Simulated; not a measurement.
Records of electronic-structure calculations.

**In2STe monolayer in a perpendicular field**

The cell holds 4 atoms: 1 Te, 2 In and 1 S. Cell: a = 4.099 Å, b = 4.099 Å, c = 23.374 Å, α = 90.0°, β = 90.0°, γ = 120.0°. Vacuum lies along c.

```
Te In S
1.0
     4.09897    0.00000    0.00000
    -2.04948    3.54981    0.00000
     0.00000    0.00000   23.37446
Te In S
1 2 1
Cartesian
  0.0000 2.3665 9.0000
  0.0000 0.0000 10.5201
  0.0000 0.0000 13.3139
  0.0000 2.3665 14.3745
```

```
method                                     : plane-wave DFT, PBE-D3(BJ), built-in PAW (set soft_1); PAW set soft_1 (and 1 further level or step)
program                                    : unnamed code
settings of one run                        : cutoff 420 eV, 12×12×1 k-mesh, smearing width 0.02585 eV, 1 layers, stack In2STe monolayer, PAW set soft 1
cost                                       : 4 runs, 3.4 min in all on 2 threads of Arm Neoverse V1, shared host (the runs of this entry)
notes                                      : The program’s warnings: xc potential rough in thin density. Semilocal functionals give gaps that are too small, and excitons are not included. Spin-orbit coupling is left out, which matters for the bands of elements this heavy.
gap without field                          : 0.859 eV
ionisation energy, upper face              : 5.58 eV
electron affinity, upper face              : 4.72 eV
step between the vacuum levels             : 0.499 eV
equivalent conductor thickness, atoms held : 7.37 Å
```

The induced dipole equals that of a perfect conductor 7.37 Å thick, while the outer atoms lie 5.37 Å apart; an out-of-plane ε follows only once a thickness t is chosen, by 1 − 1/ε = 7.37 Å / t. The two faces differ: the vacuum level above lies 0.50 eV higher than the one below.

[Logs are printed without paths, hosts, clocks, repeated set-up lines and the standing remarks that a program may print on its own settings, such as how far it seeks lower states.]

[Hosts, paths, dates, database ids (printed as entryN), source tags and the programs' standing remarks are cut or masked in the printed files.]

[Maps of the electrostatic potential energy from the program leave out the sawtooth potential of an applied field or a dipole correction, so their vacuum need not be flat; planar profiles and work functions include it.]
